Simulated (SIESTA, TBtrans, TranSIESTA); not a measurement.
# Green-function transport: 11 atomic layers of ZnS(001), S-terminated, between Pd(100) leads (relaxed at zero bias, lead layers held)

A study of how the conductance of 11 atomic layers of ZnS(001), S-terminated, between Pd(100) leads (relaxed at zero bias, lead layers held) changes with the level of theory. The current runs along the third cell vector; the first and last atoms are layers of the leads.

Calculated with SIESTA 5.4.2, TranSIESTA 5.4.2 and TBtrans 5.4.2; PBE, numerical atomic orbitals (DZP), PseudoDojo norm-conserving files converted to PSML; other levels are named step by step, in the first sound run; inputs show where later runs differ.

In doubt: a PseudoDojo file used here is known to give poor structures and forces, which bears on pressures, cells, forces and phonons.

**1. Starting point**

The cell holds 37 atoms: 26 Pd, 6 S and 5 Zn. Its edges and angles: a = 3.940 Å, b = 3.940 Å, c = 40.133 Å, α = 90.0°, β = 90.0°, γ = 90.0°. Regions: left electrode layer, 8 atoms (8 Pd); scattering region, 21 atoms (10 Pd, 6 S and 5 Zn); right electrode layer, 8 atoms (8 Pd). The structure's axis is c.

**2. Relaxation with the leads held**

The cell was put together by a script, and a conductance hangs on how the channel binds, so the channel relaxes first, in a cell of fixed length. The input lists the atoms that are held; the electrode layers are among them, since they must match the electrode run.

Input file RELAX.fdf:

```
SystemLabel RELAX
NumberOfAtoms 37
NumberOfSpecies 3
%block ChemicalSpeciesLabel
  1 46 Pd
  2 16 S
  3 30 Zn
%endblock ChemicalSpeciesLabel
LatticeConstant 1.0 Ang
%block LatticeVectors
  3.940000 0.000000 0.000000
  0.000000 3.940000 0.000000
  0.000000 0.000000 40.133425
%endblock LatticeVectors
AtomicCoordinatesFormat Ang
%block AtomicCoordinatesAndAtomicSpecies
  0.000000 0.000000 0.985000 1
  1.970000 1.970000 0.985000 1
  1.970000 0.000000 2.955000 1
  0.000000 1.970000 2.955000 1
  0.000000 0.000000 4.925000 1
  1.970000 1.970000 4.925000 1
  1.970000 0.000000 6.895000 1
  0.000000 1.970000 6.895000 1
  0.000000 0.000000 8.865000 1
  1.970000 1.970000 8.865000 1
  1.970000 0.000000 10.835000 1
  0.000000 1.970000 10.835000 1
  0.000000 0.000000 12.406464 2
  1.970000 0.000000 13.741514 3
  1.970000 1.970000 15.076564 2
  0.000000 1.970000 16.411613 3
  0.000000 0.000000 17.746663 2
  1.970000 0.000000 19.081713 3
  1.970000 1.970000 20.416762 2
  0.000000 1.970000 21.751812 3
  0.000000 0.000000 23.086862 2
  1.970000 0.000000 24.421911 3
  1.970000 1.970000 25.756961 2
  1.970000 0.000000 27.328425 1
  0.000000 1.970000 27.328425 1
  0.000000 0.000000 29.298425 1
  1.970000 1.970000 29.298425 1
  1.970000 0.000000 31.268425 1
  0.000000 1.970000 31.268425 1
  0.000000 0.000000 33.238425 1
  1.970000 1.970000 33.238425 1
  1.970000 0.000000 35.208425 1
  0.000000 1.970000 35.208425 1
  0.000000 0.000000 37.178425 1
  1.970000 1.970000 37.178425 1
  1.970000 0.000000 39.148425 1
  0.000000 1.970000 39.148425 1
%endblock AtomicCoordinatesAndAtomicSpecies
XC.Functional GGA
XC.Authors PBE
PAO.BasisSize DZP
PAO.EnergyShift 0.01 Ry
PAO.SplitNorm 0.15
Mesh.Cutoff 250 Ry
ElectronicTemperature 800 K
Spin non-polarized
MaxSCFIterations 70
SCF.MustConverge true
SCF.DM.Tolerance 0.001
SCF.H.Tolerance 0.01 eV
SCF.Mixer.Method Pulay
SCF.Mixer.Weight 0.05
SCF.Mixer.History 10
WriteMullikenPop 1
%block kgrid.MonkhorstPack
  5 0 0 0.0
  0 5 0 0.0
  0 0 1 0.0
%endblock kgrid.MonkhorstPack
Diag.ParallelOverK true
MD.TypeOfRun Broyden
MD.Steps 16
MD.MaxForceTol 0.08 eV/Ang
MD.MaxDispl 0.15 Ang
Geometry.Must.Converge false
WriteForces true
WriteMDXmol true
%block Geometry.Constraints
  atom [1 -- 8]
  atom [30 -- 37]
%endblock Geometry.Constraints
```

The run is started by

```sh
$ OMP_NUM_THREADS=1 mpirun -n 4 siesta RELAX.fdf > relax.out
```

Output:

```text
[set-up: chosen lines alone; mixer, timer, moment and ruler lines and repeats of a warning are left out throughout]
                           *  WELCOME TO SIESTA  *
reinit: Reading from file RELAX.fdf
reinit: System Label: RELAX
Semicore shell(s) with  8 electrons included in the valence for Pd
Semicore shell(s) with  8 electrons included in the valence for Zn
%block PAO.Basis                 # Define Basis set
# WARNING: This information might be incomplete!
Pd                    5                    # Species label, number of l-shells
 n=4   0   1                         # n, l, Nzeta
   2.568
   1.000
 n=5   0   2                         # n, l, Nzeta
   7.504      5.540
   1.000      1.000
 n=4   1   1                         # n, l, Nzeta
   2.914
   1.000
 n=5   1   1                         # n, l, Nzeta
   7.504
   1.000
 n=4   2   2                         # n, l, Nzeta
   4.908      3.224
   1.000      1.000
S                     2                    # Species label, number of l-shells
 n=3   0   2                         # n, l, Nzeta
   4.449      3.085
   1.000      1.000
 n=3   1   2 P   1                   # n, l, Nzeta, Polarization, NzetaPol
   5.501      3.851
   1.000      1.000
Zn                    5                    # Species label, number of l-shells
 n=3   0   1                         # n, l, Nzeta
   2.063
   1.000
 n=4   0   2                         # n, l, Nzeta
   5.524      3.917
   1.000      1.000
 n=3   1   1                         # n, l, Nzeta
   2.281
   1.000
 n=4   1   1                         # n, l, Nzeta
   5.524
   1.000
 n=3   2   2                         # n, l, Nzeta
   3.525      2.132
   1.000      1.000
%endblock PAO.Basis
siesta: System type = bulk
initatomlists: Number of atoms, orbitals, and projectors:     37   667   666
redata: Spin configuration                          = none
redata: Mesh Cutoff                                 =   250.0000 Ry
redata: Max. number of SCF Iter                     =       70
Total number of electrons:   604.000000
siesta: k-grid: Number of k-points = 13
  [ 1 -- 8 ]
  [ 30 -- 37 ]
                        Begin Broyden opt. move =      0
Attempting to read DM from file... Failed...
InitMesh: MESH = 40 x 40 x 384 = 614400
InitMesh: Mesh cutoff (required, used) =   250.000   253.018 Ry
[...]
iscf     Eharris(eV)        E_KS(eV)     FreeEng(eV)     dDmax    Ef(eV) dHmax(eV)
   scf:    1   -47035.745570   -99780.502714   -99781.241095  1.264571 -1.277756**********
   scf:    2  2918746.701866   792438.445273   792438.140512120.660924  2.017114**********
   scf:    3  -334396.197216   -99890.407586   -99891.192701113.550055 -1.258620**********
   scf:    4  -116734.628031  -114894.592478  -114895.059847  2.926928 -2.227305850.938102
   scf:    5  -126090.003735  -125988.162731  -125988.990068  6.141352 -3.247062 45.914931
   scf:    6  -121279.602100  -124507.279430  -124507.766161  0.389438 -3.577206276.099712
   scf:    7  -124909.057676  -125031.914375  -125032.465182  0.243656 -3.618430227.640699
   scf:    8  -125419.967501  -126001.443082  -126002.347014  0.362953 -3.531316 52.361429
   scf:    9  -122734.558739  -125103.827916  -125104.374507  0.366810 -3.881047221.904381
   scf:   10  -125340.621604  -125224.294488  -125224.859132  0.018024 -3.907302208.311470
   scf:   11  -126332.696812  -125930.170581  -125930.940364  0.164823 -4.143649 86.082597
   scf:   12  -121799.616965  -124900.555539  -124901.083954  0.345077 -3.885049263.727213
[... 91 or more further cycles, with the geometry moves between them ...]
   scf:    6  -126069.421387  -126068.842069  -126069.708324  0.017255 -4.296581  4.393905
   scf:    7  -126069.096871  -126069.014281  -126069.880241  0.003277 -4.295670  3.382443
   scf:    8  -126069.217773  -126069.127759  -126069.993718  0.001840 -4.291620  2.218733
   scf:    9  -126069.188435  -126069.159506  -126070.025780  0.001146 -4.287562  1.961300
   scf:   10  -126069.231683  -126069.198120  -126070.064779  0.001442 -4.282223  1.490400
   scf:   11  -126069.239583  -126069.220255  -126070.087168  0.001227 -4.276932  1.206110
   scf:   12  -126069.256120  -126069.240283  -126070.107349  0.001053 -4.271922  0.798519
   scf:   13  -126069.256492  -126069.256275  -126070.123581  0.002446 -4.259846  0.045424
   scf:   14  -126069.256350  -126069.256338  -126070.123622  0.000119 -4.259714  0.016826
   scf:   15  -126069.256385  -126069.256363  -126070.123627  0.000048 -4.259616  0.014911
   scf:   16  -126069.256377  -126069.256370  -126070.123631  0.000038 -4.259530  0.011451
   scf:   17  -126069.256412  -126069.256392  -126070.123638  0.000121 -4.259250  0.003609
SCF Convergence by DM+H criterion
max |DM_out - DM_in|         :     0.0001207158
max |H_out - H_in|      (eV) :     0.0036094443
SCF cycle converged after 17 iterations
[...]
siesta: E_KS(eV) =          -126069.2564
[...]
Max    0.056079    constrained
[...]
outcoor: Relaxed atomic coordinates (Ang):
[...]
siesta: Final energy (eV):
siesta:  Band Struct. =  -19741.678064
siesta:       Kinetic =   45360.262695
siesta:       Hartree =  158023.819102
siesta:         Edftu =       0.000000
siesta:       Eso     =       0.000000
siesta:    Ext. field =       0.000000
siesta:         Exch. =  -17484.826714
siesta:         Corr. =   -1054.487762
siesta:     Bulk bias =       0.000000
siesta:   Exch.-corr. =  -18539.314476
siesta:  Ion-electron = -364832.267643
siesta:       Ion-ion =   53918.243930
siesta:       Ekinion =       0.000000
siesta: D3 dispersion =       0.000000
siesta:         Total = -126069.256392
siesta:         Fermi =      -4.259250
[...]
WARNING: BASIS_ENTHALPY and BASIS_HARRIS_ENTHALPY files are deprecated. They will be removed in future releases.
[...]
Job completed
Job completed
```

The job ended after 10 min (4 MPI ranks of Arm Neoverse V2, shared host; peak memory 1.4 GiB).

Step by step:

| step | energy less that of the first step (eV) |
| --- | --- |
| 1 | 0.0000 |
| 2 | -0.0433 |
| 3 | -0.1311 |
| 4 | -0.1403 |
| 5 | -0.1474 |

The atoms that moved most (Å):

| atom | dx | dy | dz | length |
| --- | --- | --- | --- | --- |
| Pd12 | 0.000 | 0.000 | 0.117 | 0.117 |
| Pd25 | 0.000 | 0.000 | -0.116 | 0.116 |
| Pd24 | 0.000 | 0.000 | 0.034 | 0.034 |
| Pd11 | 0.000 | 0.000 | -0.033 | 0.033 |
| Pd9 | 0.000 | 0.000 | 0.032 | 0.032 |
| Pd26 | 0.000 | 0.000 | 0.031 | 0.031 |
| Pd27 | 0.000 | 0.000 | -0.030 | 0.030 |
| Pd10 | 0.000 | 0.000 | -0.029 | 0.029 |

Final coordinates:

```xyz
37
Lattice="3.9400 0.0000 0.0000 0.0000 3.9400 0.0000 0.0000 0.0000 40.1334" Properties=species:S:1:pos:R:3 pbc="T T T"
Pd    0.0000    0.0000    0.9850
Pd    1.9700    1.9700    0.9850
Pd    1.9700    0.0000    2.9550
Pd    0.0000    1.9700    2.9550
Pd    0.0000    0.0000    4.9250
Pd    1.9700    1.9700    4.9250
Pd    1.9700    0.0000    6.8950
Pd    0.0000    1.9700    6.8950
Pd    0.0000    0.0000    8.8969
Pd    1.9700    1.9700    8.8365
Pd    1.9700    0.0000   10.8020
Pd    0.0000    1.9700   10.9519
S     0.0000    0.0000   12.3813
Zn    1.9700    0.0000   13.7600
S     1.9700    1.9700   15.0855
Zn    0.0000    1.9700   16.4196
S     0.0000    0.0000   17.7502
Zn    1.9700    0.0000   19.0828
S     1.9700    1.9700   20.4147
Zn    0.0000    1.9700   21.7459
S     0.0000    0.0000   23.0788
Zn    1.9700    0.0000   24.4046
S     1.9700    1.9700   25.7825
Pd    1.9700    0.0000   27.3629
Pd    0.0000    1.9700   27.2119
Pd    0.0000    0.0000   29.3295
Pd    1.9700    1.9700   29.2680
Pd    1.9700    0.0000   31.2642
Pd    0.0000    1.9700   31.2710
Pd    0.0000    0.0000   33.2384
Pd    1.9700    1.9700   33.2384
Pd    1.9700    0.0000   35.2084
Pd    0.0000    1.9700   35.2084
Pd    0.0000    0.0000   37.1784
Pd    1.9700    1.9700   37.1784
Pd    1.9700    0.0000   39.1484
Pd    0.0000    1.9700   39.1484
```

This step gave:

| Property | Result |
| --- | --- |
| free energy | -126070.1236 eV |
| Fermi energy | -4.259 eV |
| orbitals | 667 |
| largest force component on a free atom | 0.05608 eV/Å |
| geometry steps | 6 |

The path lists 5 of the run's 6 geometries; the energy of the last one is missing from the table. From the first geometry to the last the energy changes by -0.150 eV.

**3. Bulk run of the lead**

This step: PBE, numerical atomic orbitals (DZP), PseudoDojo norm-conserving files converted to PSML; periodic bulk run (SIESTA 5.4.2).

System of this step: principal layer of the lead. The structure is cubic, space group Fm-3m (No. 225). Conventional cell: a = 3.940 Å, b = 3.940 Å, c = 3.940 Å, α = 90.00°, β = 90.00°, γ = 90.00°. Nearest to Pd lie 12 Pd at 2.79 Å.

First the electrode alone: a periodic run of one principal layer, saved for the self-energies. Its Fermi level is the reference for all that follows.

Input file ELEC.fdf:

```
SystemLabel ELEC
NumberOfAtoms 8
NumberOfSpecies 3
%block ChemicalSpeciesLabel
  1 46 Pd
  2 16 S
  3 30 Zn
%endblock ChemicalSpeciesLabel
LatticeConstant 1.0 Ang
%block LatticeVectors
  3.940000 0.000000 0.000000
  0.000000 3.940000 0.000000
  0.000000 0.000000 7.880000
%endblock LatticeVectors
AtomicCoordinatesFormat Ang
%block AtomicCoordinatesAndAtomicSpecies
  0.000000 0.000000 0.985000 1
  1.970000 1.970000 0.985000 1
  1.970000 0.000000 2.955000 1
  0.000000 1.970000 2.955000 1
  0.000000 0.000000 4.925000 1
  1.970000 1.970000 4.925000 1
  1.970000 0.000000 6.895000 1
  0.000000 1.970000 6.895000 1
%endblock AtomicCoordinatesAndAtomicSpecies
XC.Functional GGA
XC.Authors PBE
PAO.BasisSize DZP
PAO.EnergyShift 0.01 Ry
PAO.SplitNorm 0.15
Mesh.Cutoff 300 Ry
ElectronicTemperature 300 K
Spin non-polarized
MaxSCFIterations 200
SCF.MustConverge true
SCF.DM.Tolerance 0.0001
SCF.H.Tolerance 0.001 eV
SCF.Mixer.Method Pulay
SCF.Mixer.Weight 0.05
SCF.Mixer.History 10
WriteMullikenPop 1
%block kgrid.MonkhorstPack
  8 0 0 0.0
  0 8 0 0.0
  0 0 12 0.0
%endblock kgrid.MonkhorstPack
Diag.ParallelOverK true
TS.HS.Save true
TS.DE.Save true
```

The run is started by

```sh
$ OMP_NUM_THREADS=1 mpirun -n 4 siesta ELEC.fdf > dzp.lead.out
```

Output:

```text
[set-up: chosen lines alone; mixer, timer, moment and ruler lines and repeats of a warning are left out throughout]
                           *  WELCOME TO SIESTA  *
reinit: Reading from file ELEC.fdf
reinit: System Label: ELEC
Semicore shell(s) with  8 electrons included in the valence for Pd
Semicore shell(s) with  8 electrons included in the valence for Zn
%block PAO.Basis                 # Define Basis set
# WARNING: This information might be incomplete!
Pd                    5                    # Species label, number of l-shells
 n=4   0   1                         # n, l, Nzeta
   2.568
   1.000
 n=5   0   2                         # n, l, Nzeta
   7.504      5.540
   1.000      1.000
 n=4   1   1                         # n, l, Nzeta
   2.914
   1.000
 n=5   1   1                         # n, l, Nzeta
   7.504
   1.000
 n=4   2   2                         # n, l, Nzeta
   4.908      3.224
   1.000      1.000
S                     2                    # Species label, number of l-shells
 n=3   0   2                         # n, l, Nzeta
   4.449      3.085
   1.000      1.000
 n=3   1   2 P   1                   # n, l, Nzeta, Polarization, NzetaPol
   5.501      3.851
   1.000      1.000
Zn                    5                    # Species label, number of l-shells
 n=3   0   1                         # n, l, Nzeta
   2.063
   1.000
 n=4   0   2                         # n, l, Nzeta
   5.524      3.917
   1.000      1.000
 n=3   1   1                         # n, l, Nzeta
   2.281
   1.000
 n=4   1   1                         # n, l, Nzeta
   5.524
   1.000
 n=3   2   2                         # n, l, Nzeta
   3.525      2.132
   1.000      1.000
%endblock PAO.Basis
siesta: System type = bulk
initatomlists: Number of atoms, orbitals, and projectors:      8   152   144
redata: Spin configuration                          = none
redata: Mesh Cutoff                                 =   300.0000 Ry
redata: Max. number of SCF Iter                     =      200
Total number of electrons:   144.000000
siesta: k-grid: Number of k-points = 424
Attempting to read DM from file... Failed...
InitMesh: MESH = 48 x 48 x 90 = 207360
InitMesh: Mesh cutoff (required, used) =   300.000   360.524 Ry
[...]
iscf     Eharris(eV)        E_KS(eV)     FreeEng(eV)     dDmax    Ef(eV) dHmax(eV)
   scf:    1   -29450.066745   -29485.292289   -29485.331885  0.466571 -4.824968  2.659064
   scf:    2   -29486.029108   -29485.668582   -29485.708199  0.018758 -4.911695  2.321378
   scf:    3   -29487.309479   -29486.851105   -29486.894308  0.125806 -5.512921  0.027051
   scf:    4   -29486.844147   -29486.848242   -29486.892102  0.005801 -5.543916  0.088212
   scf:    5   -29486.850481   -29486.850116   -29486.894755  0.006351 -5.534620  0.002425
   scf:    6   -29486.848281   -29486.849373   -29486.894194  0.002843 -5.549142  0.050518
   scf:    7   -29486.850560   -29486.850156   -29486.894755  0.002949 -5.534422  0.003205
   scf:    8   -29486.850127   -29486.850142   -29486.894756  0.000171 -5.535401  0.000379
mix: Pulay -- inversion failed, > SVD [rank/size] 4 / 7
   scf:    9   -29486.850152   -29486.850147   -29486.894757  0.000037 -5.535517  0.000171
SCF Convergence by DM+H criterion
max |DM_out - DM_in|         :     0.0000367666
max |H_out - H_in|      (eV) :     0.0001705789
SCF cycle converged after 9 iterations
[...]
siesta: E_KS(eV) =           -29486.8501
[...]
Max    0.006461    constrained
[...]
siesta: Final energy (eV):
siesta:  Band Struct. =   -4726.571936
siesta:       Kinetic =    9874.526635
siesta:       Hartree =    5747.681278
siesta:         Edftu =       0.000000
siesta:       Eso     =       0.000000
siesta:    Ext. field =       0.000000
siesta:         Exch. =   -4340.853594
siesta:         Corr. =    -261.008606
siesta:     Bulk bias =       0.000000
siesta:   Exch.-corr. =   -4601.862201
siesta:  Ion-electron =  -22291.705460
siesta:       Ion-ion =  -18215.490399
siesta:       Ekinion =       0.000000
siesta: D3 dispersion =       0.000000
siesta:         Total =  -29486.850147
siesta:         Fermi =      -5.535517
[...]
WARNING: BASIS_ENTHALPY and BASIS_HARRIS_ENTHALPY files are deprecated. They will be removed in future releases.
[...]
Mulliken Atomic Populations:
Atom #   charge [q] valence [e]  Species
     1     0.000000   18.000000  Pd
     2     0.000000   18.000000  Pd
     3     0.000000   18.000000  Pd
     4     0.000000   18.000000  Pd
     5    -0.000000   18.000000  Pd
     6    -0.000000   18.000000  Pd
     7    -0.000000   18.000000  Pd
     8    -0.000000   18.000000  Pd
--------------------
 Total    -0.000000
[...]
Job completed
Job completed
```

Run time: 25 s. Hardware: 4 MPI ranks; peak memory 0.88 GiB.

Numbers from this step:

* free energy: -29486.8948 eV
* Fermi energy: -5.536 eV
* orbitals: 152
* largest coupling past the next principal layer: 0 eV

SIESTA lists orbital radii in bohr. The longest on the lead's atoms, 7.50 bohr, is 3.97 Å, so two such orbitals overlap up to 7.94 Å; the nearest atoms of layers two apart are 10.05 Å apart. The projectors of the pseudopotentials let the Hamiltonian reach a little farther than the overlap.

A principal layer may touch only the next one. The stored Hamiltonian has no element past the next layer.

(Part 1 of 4 ends here.)

[Logs are printed without paths, hosts, clocks, repeated set-up lines and the standing remarks that a program may print on its own settings, such as how far it seeks lower states.]

[Hosts, paths, dates, database ids (printed as entryN), source tags and the programs' standing remarks are cut or masked in the printed files.]

[The hand estimate by Mott's formula is printed only where it lies within 25 % of the full integral.]
